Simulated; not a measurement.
## Te2As (built on the sites of a database entry of BiO2): a soft mode frozen in

Aim: this structure of Te2As (built on the sites of a database entry of BiO2) is to be tested for unstable modes, and one is followed downhill.

Calculated with an electronic-structure code; DFT LDA, scalar-relativistic, plane waves, PAW.

Report form: the programs' logs are mostly left out.

The structure was built from a prototype and need not be the compound's stable phase.

## Step 1: Starting point

The structure is cubic, space group Fm-3m (No. 225). Conventional cell: a = 6.936 Å, b = 6.936 Å, c = 6.936 Å, α = 90.00°, β = 90.00°, γ = 90.00°. As has 8 Te at 3.00 Å nearest. Te has 4 As at 3.00 Å nearest. Farther neighbours and most contacts between anions are not listed.

## Step 2: Response at finite wavevector

The cell comes from relaxations at this level that are not shown. Stability and thermal properties need the whole zone. Linear response on a 2×2×2 q mesh gives force constants as far as a supercell of that size would.

input.yaml reads:

```yaml
crystal:
  lattice:
    - [0.0, 3.4682328996, 3.4682328996]
    - [3.4682328996, 0.0, 3.4682328996]
    - [3.4682328996, 3.4682328996, 0.0]
  atoms:
    - { symbol: As, position: [0.0, 0.0, 0.0] }
    - { symbol: Te, position: [0.75, 0.75, 0.75] }
    - { symbol: Te, position: [0.25, 0.25, 0.25] }
kpoints:
  mp_grid: { grid: [10, 10, 10] }
hamiltonian:
  xc: lda
scf:
  occupations: { method: methfessel_paxton, width: 0.15 }
output:
  eigenvalues: true
phonons:
  method: dfpt
  qmesh: [2, 2, 2]
  temperatures: { t_max: 1000, t_step: 50 }
  qpath:
    path:
      - [[0.0, 0.0, 0.0], [0.5, 0.0, 0.5], [0.625, 0.25, 0.625]]
      - [[0.375, 0.375, 0.75], [0.0, 0.0, 0.0], [0.5, 0.5, 0.5], [0.5, 0.25, 0.75], [0.5, 0.0, 0.5]]
    npoints: 10
```

Launch:

```
$ dft run input.yaml --threads 8 --pin off --max-ram 14336MiB --backend cpu --events-out ev --progress --plain --runs-dir out
```

Run time: 52 s. Hardware: 8 threads of Arm Neoverse V1, shared host; peak memory 1.8 GiB.

This step gave:

```yaml
volume_per_atom: 27.81 Å³
gap_on_the_k_mesh: 0 eV
sum_rule_residual_before_enforcement: 4.79e-5 eV/Å²
lowest_frequency_on_the_path: -72.46 cm⁻¹
point_group: m-3m
highest_frequency_on_the_path_or_at_a_solved_wavevector: 108.3 cm⁻¹
highest_optical_mode_at_the_zone_centre_no_lo_to_term: 84.47 cm⁻¹
lowest_optical_zone_centre_mode: 50.11 cm⁻¹
lowest_mode_on_the_q_mesh_acoustic_modes_at_gamma_apart: -72.46 cm⁻¹
```

Frequencies (cm⁻¹) solved at each irreducible wavevector; negative means imaginary. Frequencies by wavevector, by row:

| q in reciprocal lattice units | star | mode 1 | mode 2 | mode 3 | mode 4 | mode 5 | mode 6 | mode 7 | mode 8 | mode 9 |
| --- | --- | --- | --- | --- | --- | --- | --- | --- | --- | --- |
| 0 0 0 | 1 | 0 | 0 | 0 | 50.1 | 50.1 | 50.1 | 84.5 | 84.5 | 84.5 |
| 0 0 -0.5 | 4 | -51.2 | -38.3 | -38.3 | 25.7 | 25.7 | 49.3 | 49.3 | 75 | 92 |
| 0 -0.5 -0.5 | 3 | -72.5 | -61.2 | -61.2 | 43.5 | 43.5 | 62.9 | 87 | 87 | 108.3 |

Interpolated from a 2×2×2 q mesh. The phonon branches at the labelled points (cm⁻¹):

| point | branch 1 | branch 2 | branch 3 | branch 4 | branch 5 | branch 6 | branch 7 | branch 8 | branch 9 |
| --- | --- | --- | --- | --- | --- | --- | --- | --- | --- |
| Γ | 0 | 0 | 0 | 50 | 50 | 50 | 84 | 84 | 84 |
| halfway | -36 | -36 | 22 | 29 | 29 | 53 | 76 | 84 | 84 |
| X | -72 | -61 | -61 | 44 | 44 | 63 | 87 | 87 | 108 |
| halfway | -70 | -60 | -59 | 37 | 39 | 62 | 85 | 88 | 106 |
| U | -62 | -55 | -53 | 16 | 27 | 61 | 78 | 88 | 101 |
| jump to K | -62 | -55 | -53 | 16 | 27 | 61 | 78 | 88 | 101 |
| halfway | -37 | -20 | 12 | 13 | 47 | 48 | 67 | 71 | 87 |
| Γ | 0 | 0 | 0 | 50 | 50 | 50 | 84 | 84 | 84 |
| halfway | 2 | 6 | 6 | 33 | 33 | 57 | 67 | 67 | 86 |
| L | -51 | -38 | -38 | 26 | 26 | 49 | 49 | 75 | 92 |
| halfway | -53 | -48 | -36 | -28 | -9 | 63 | 64 | 85 | 94 |
| W | -61 | -47 | -46 | -27 | -27 | 71 | 71 | 94 | 98 |
| halfway | -66 | -61 | -54 | 25 | 36 | 63 | 82 | 89 | 104 |
| X | -72 | -61 | -61 | 44 | 44 | 63 | 87 | 87 | 108 |

Symmetry leaves 3 wavevectors to solve. The lowest mode among them, the acoustic zeros apart, lies at q = (0, -0.5, -0.5) and is imaginary, 72.5i cm⁻¹, so the energy falls along it.

## Step 3: The mode frozen in, largest atomic shift 0 Å

The mode followed lies at q = (0, -0.5, -0.5) with frequency 61.2i cm⁻¹ and is 2-fold degenerate, one of the unstable modes though not the softest. At small amplitude the distorted cell has space group no. 63 by a symmetry search on the positions. The undistorted cell that holds it gives the zero of energy on the same k mesh.

System of this step: Te2As (built on the sites of a database entry of BiO2). The structure is cubic, space group Fm-3m (No. 225). The conventional cell has a = 6.936 Å, b = 6.936 Å, c = 6.936 Å, α = 90.00°, β = 90.00°, γ = 90.00°. As has 8 Te at 3.00 Å nearest. Nearest to Te lie 4 As at 3.00 Å. Farther neighbours and most contacts between anions are not listed.

input.yaml reads:

```yaml
crystal:
  lattice:
    - [0.0, -3.4682328996, -3.4682328996]
    - [0.0, 3.4682328996, -3.4682328996]
    - [6.9364657992, 0.0, 0.0]
  atoms:
    - { symbol: As, position: [0.5, 0.5, 0.5] }
    - { symbol: As, position: [0.0, 0.0, 0.0] }
    - { symbol: Te, position: [0.0, 0.5, 0.25] }
    - { symbol: Te, position: [0.5, 0.0, 0.75] }
    - { symbol: Te, position: [0.0, 0.5, 0.75] }
    - { symbol: Te, position: [0.5, 0.0, 0.25] }
kpoints:
  mp_grid: { grid: [6, 6, 4] }
hamiltonian:
  xc: lda
scf:
  occupations: { method: methfessel_paxton, width: 0.15 }
output:
  forces: true
  stress: true
  eigenvalues: true
```

Elapsed: 2.1 s, on 8 threads; peak memory 0.73 GiB.

Numbers from this step:

```yaml
pressure: -0.1157 GPa
energy_from_the_undistorted_cell: 0 meV/atom
```

The run ends at a pressure of -0.12 GPa.

## Step 4: The mode frozen in, largest atomic shift 0.6 Å

The atoms are moved along the unstable eigenvector, the largest shift by 0.6 Å, with the cell fixed.

input.yaml, the sections that differ from step 3:

```yaml
crystal:
  lattice:
    - [0.0, -3.4682328996, -3.4682328996]
    - [0.0, 3.4682328996, -3.4682328996]
    - [6.9364657992, 0.0, 0.0]
  atoms:
    - { symbol: As, position: [0.5864993813, 0.5864993813, 0.5] }
    - { symbol: As, position: [-0.0864993813, -0.0864993813, 0.0] }
    - { symbol: Te, position: [0.0147349798, 0.4852650202, 0.25] }
    - { symbol: Te, position: [0.4852650202, 0.0147349798, 0.75] }
    - { symbol: Te, position: [0.0147349798, 0.4852650202, 0.75] }
    - { symbol: Te, position: [0.4852650202, 0.0147349798, 0.25] }
# kpoints, hamiltonian, scf, output: as in step 3
```

Run time: 3.4 s. Hardware: 8 threads; peak memory 0.77 GiB.

Numbers from this step:

* pressure: 1.764 GPa
* energy from the undistorted cell: -28.98 meV/atom

The energy, extrapolated to zero smearing, is -28.98 meV/atom against the undistorted cell.

The run ends at a pressure of 1.76 GPa, with forces up to 0.14 eV/Å.

## Step 5: Energy along the mode, all amplitudes (two of the runs are shown above)

An imaginary frequency means negative curvature, so the energy should fall and then rise again as anharmonic terms take over.

Numbers from this step:

```yaml
depth_at_the_lowest_point_sampled: 28.98 meV/atom
largest_atomic_shift_at_that_point: 0.6 Å
```

Energy from the parent against largest atomic shift:

| largest atomic shift (Å) | energy from the parent (meV/atom) |
| --- | --- |
| 0.000 | 0 |
| 0.040 | -0.254 |
| 0.080 | -1.03 |
| 0.140 | -3.18 |
| 0.220 | -7.48 |
| 0.320 | -14.4 |
| 0.450 | -23.9 |
| 0.600 | -29.0 |

Displacement at unit largest shift by atom:

| atom | x (Å) | y (Å) | z (Å) | size |
| --- | --- | --- | --- | --- |
| As1 | 0.00 | 0.00 | -1.00 | 1.00 |
| As2 | 0.00 | 0.00 | 1.00 | 1.00 |
| Te3 | 0.00 | -0.17 | 0.00 | 0.17 |
| Te4 | 0.00 | 0.17 | 0.00 | 0.17 |
| Te5 | 0.00 | -0.17 | 0.00 | 0.17 |
| Te6 | 0.00 | 0.17 | 0.00 | 0.17 |

The lowest of the steps tried is the last one, at 0.6 Å, 29.0 meV/atom below the parent; the bottom of the well need not coincide with a step.

## Step 6: Relaxation from the frozen mode

Starting from the lowest point found, all atoms and the cell are let go, so that strain and other modes of the same symmetry can join in.

Changes to input.yaml since step 4:

```diff
@@ -22 +22,6 @@
   eigenvalues: true
+relax:
+  adjacent_minimum: "off"
+  f_tol: 0.002
+  max_steps: 120
+  cell: { stress_tol: 0.03 }
```

Elapsed: 50 s, on 8 threads; peak memory 0.83 GiB; 6.4 min of CPU time.

Relaxation path:

| step | energy less that of the first step (eV) | largest force component (eV/Å) | pressure (GPa) | volume (Å³) |
| --- | --- | --- | --- | --- |
| 1 | 0.0000 | 0.1429 | 1.76 | 166.87 |
| 2 | -0.0837 | 0.2115 | -1.22 | 174.27 |
| 3 | -0.1822 | 0.2197 | -0.86 | 173.10 |
| 4 | -0.2798 | 0.2731 | -0.74 | 173.45 |
| 5 | -0.4144 | 0.2788 | 0.23 | 172.52 |
| 6 | -0.4812 | 0.1628 | -0.38 | 173.05 |
| 7 | -0.4100 | 0.3384 | 0.40 | 172.81 |
| 8 | -0.4899 | 0.2178 | 0.47 | 173.59 |
| 9 | -0.5069 | 0.1301 | -0.07 | 173.77 |
| 10 | -0.5146 | 0.0138 | 0.08 | 173.58 |
| 11 | -0.5151 | 0.0122 | 0.05 | 173.67 |
| 12 | -0.5151 | 0.0014 | -0.01 | 173.79 |
| 13* | -0.5194 | 0.0013 | 0.01 | 173.79 |
| 14 | -0.5194 | 0.0007 | 0.00 | 173.93 |
| 15* | -0.5194 | 0.0007 | 0.00 | 173.93 |

Relaxation steps marked * repeat the geometry before them on a plane-wave basis chosen anew for their cell, so energy and pressure can jump there. Relaxation step 7 was tried and not accepted.

Forces are held to the 8 operations that the run works with; a distortion that breaks them can't arise in this run.

| cell as run | before | after | change |
| --- | --- | --- | --- |
| a (Å) | 4.905 | 4.881 | -0.5 % |
| b (Å) | 4.905 | 4.881 | -0.5 % |
| c (Å) | 6.936 | 7.519 | +8.4 % |
| γ (°) | 90.00 | 103.83 | +15.4 % |
| volume (Å³/atom) | 27.81 | 28.99 | +4.2 % |

The atoms that moved most (Å, as changes of fractional coordinates times the final cell):

| atom | dx | dy | dz | length |
| --- | --- | --- | --- | --- |
| As1 | 0.000 | 0.000 | -0.472 | 0.472 |
| As2 | 0.000 | 0.000 | 0.472 | 0.472 |
| Te3 | 0.000 | 0.030 | 0.000 | 0.030 |
| Te6 | 0.000 | -0.030 | 0.000 | 0.030 |
| Te5 | 0.000 | 0.030 | 0.000 | 0.030 |
| Te4 | 0.000 | -0.030 | 0.000 | 0.030 |

Numbers from this step:

```yaml
pressure: 0.001136 GPa
volume_per_atom: 28.99 Å³
```

The distorted start has space group Cmcm; the relaxation ends in Cmcm.

## Step 7: The new phase in its own primitive cell

The relaxed structure is symmetrised, reduced to its primitive cell and relaxed tightly, as its phonons need.

input.yaml, the sections that differ from step 6:

```yaml
crystal:
  lattice:
    - [3.8417247198, -3.0106679785, 0.0]
    - [3.8417247198, 3.0106679785, 0.0]
    - [0.0, 0.0, 7.5188111586]
  atoms:
    - { symbol: As, position: [0.0851016513, 0.9148983487, 0.25] }
    - { symbol: As, position: [0.9148983487, 0.0851016513, 0.75] }
    - { symbol: Te, position: [0.2608775752, 0.2608775752, 0.0] }
    - { symbol: Te, position: [0.7391224248, 0.7391224248, 0.5] }
    - { symbol: Te, position: [0.2608775752, 0.2608775752, 0.5] }
    - { symbol: Te, position: [0.7391224248, 0.7391224248, 0.0] }
relax:
  adjacent_minimum: "off"
  f_tol: 0.001
  max_steps: 60
  cell: { stress_tol: 0.01 }
# kpoints, hamiltonian, scf, output: as in step 6
```

Run time: 6.5 s. Hardware: 8 threads; peak memory 0.82 GiB; 48 s of CPU time.

Little changed from the start: no atom moved by 0.005 Å and no cell edge by 0.1 %.

Numbers from this step:

| Quantity | Value |
| --- | --- |
| pressure | 0.001134 GPa |

The largest force component left is 0.66 meV/Å and the pressure is 0.001 GPa, within the tolerances set. The cell now holds 28.99 Å³/atom.

## Step 8: Modes of the new phase, k-mesh 6×6×4

A relaxed structure may still be a saddle point, so its zone-centre modes are computed. No field response is asked, since the mesh shows no gap.

Changes to input.yaml since step 7:

```diff
@@ -19,9 +19,4 @@
 output:
-  forces: true
-  stress: true
   eigenvalues: true
-relax:
-  adjacent_minimum: "off"
-  f_tol: 0.001
-  max_steps: 60
-  cell: { stress_tol: 0.01 }
+phonons:
+  method: dfpt
```

Elapsed: 79 s, on 8 threads; peak memory 2.5 GiB; 10 min of CPU time.

This step gave:

| Item | Value |
| --- | --- |
| sum-rule residual before enforcement | 8.44e-5 eV/Å² |
| point group | mmm |
| highest optical mode at the zone centre (no LO-TO term) | 161.3 cm⁻¹ |
| lowest optical zone-centre mode | 2.33 cm⁻¹ |

Patterns of degenerate modes are one choice out of their space. The modes at Γ (shares of kinetic energy by element, %):

| mode | frequency (cm⁻¹) | symmetry | As % | Te % |
| --- | --- | --- | --- | --- |
| 1 | 0.0 | acoustic | 23 | 77 |
| 2 | 0.0 | acoustic | 23 | 77 |
| 3 | 0.0 | acoustic | 23 | 77 |
| 4 | 2.3 | B1u | 0 | 100 |
| 5 | 61.8 | B1g | 45 | 55 |
| 6 | 71.8 | B3g | 9 | 91 |
| 7 | 74.7 | B2u | 50 | 50 |
| 8 | 93.0 | B2g | 0 | 100 |
| 9 | 94.3 | Au | 0 | 100 |
| 10 | 97.8 | Ag | 84 | 16 |
| 11 | 102.8 | B1u | 77 | 23 |
| 12 | 105.0 | B1g | 31 | 69 |
| 13 | 120.5 | B2u | 27 | 73 |
| 14 | 123.1 | B1g | 24 | 76 |
| 15 | 127.4 | B2g | 0 | 100 |
| 16 | 129.4 | Ag | 16 | 84 |
| 17 | 155.3 | B3g | 91 | 9 |
| 18 | 161.3 | B3u | 77 | 23 |

Displacements in mode 5 (61.8 cm⁻¹), the largest set to 1:
```
As1  1.00  0.00  0.00
As2 -1.00  0.00  0.00
Te3  0.00  0.20 -0.56
Te4  0.00 -0.20 -0.56
Te5  0.00  0.20  0.56
Te6  0.00 -0.20  0.56
```

Displacements in mode 9 (94.3 cm⁻¹), the largest set to 1:
```
As1  0.00  0.00  0.00
As2  0.00  0.00  0.00
Te3  1.00  0.00  0.00
Te4 -1.00  0.00  0.00
Te5 -1.00  0.00  0.00
Te6  1.00  0.00  0.00
```

Before it was imposed, the acoustic sum rule was missed by 8.4e-5 eV/Å². Small misses are needed for a sound result but don't prove that mesh and cutoff are converged. The lowest optical mode is real, 2.3 cm⁻¹.

## Step 9: What came out

| Item | Value |
| --- | --- |
| unstable mode of the parent | q = (0, -0.5, -0.5), 61i cm⁻¹ |
| depth at the lowest point sampled | 29.0 meV/atom |
| largest atomic shift at that point | 0.6 Å |
| space group reached (within 0.01 Å) | Cmcm |
| energy gained over the parent (first relaxation, on the mesh of the frozen mode) | 116 meV/atom |
| volume per atom, phase reached | 29.0 Å³ |
| lowest optical zone-centre mode, phase reached | 2.3 cm⁻¹ |
| highest optical mode at the zone centre (no LO-TO term), phase reached | 161 cm⁻¹ |

In words: Along this mode the structure falls into Cmcm, 116 meV/atom below the parent. At the parent's cell the well is 28.98 meV/atom deep on the steps tried, with its lowest point at a shift of 0.6 Å. That is the last step tried, so the steps alone don't bracket the bottom of the well. Relaxing atoms and cell changes the gain by +86.71 meV/atom against the lowest step (energies at zero smearing). Most of the total comes from this relaxation. The new phase has no imaginary mode at the zone centre of its cell; other wavevectors were not checked. Of the 4 patterns followed to their end from this parent, this one ends 22.2 meV/atom above the lowest, Pmmn. Each path keeps the symmetry of its pattern, so a lower phase may lie along a pattern not tried. With no gap, or one that is small against the smearing, the frequencies hang on the k mesh and the smearing, most of all near Kohn anomalies. The phonon runs are without spin polarisation, although the cell has an odd electron count. An optical mode within 15 cm⁻¹ of zero is at the mercy of small errors in the force constants, and even its sign is uncertain. Spin-orbit coupling is left out, which can matter for the heavy elements here. A phonon run warned that its eigensolver left some bands unconverged in a pass. The starting cell was built on a prototype and not taken from a measurement, so the phase need not exist.

[Logs are printed without paths, hosts, clocks, repeated set-up lines and the standing remarks that a program may print on its own settings, such as how far it seeks lower states.]

[Hosts, paths, dates, database ids (printed as entryN), source tags and the programs' standing remarks are cut or masked in the printed files.]
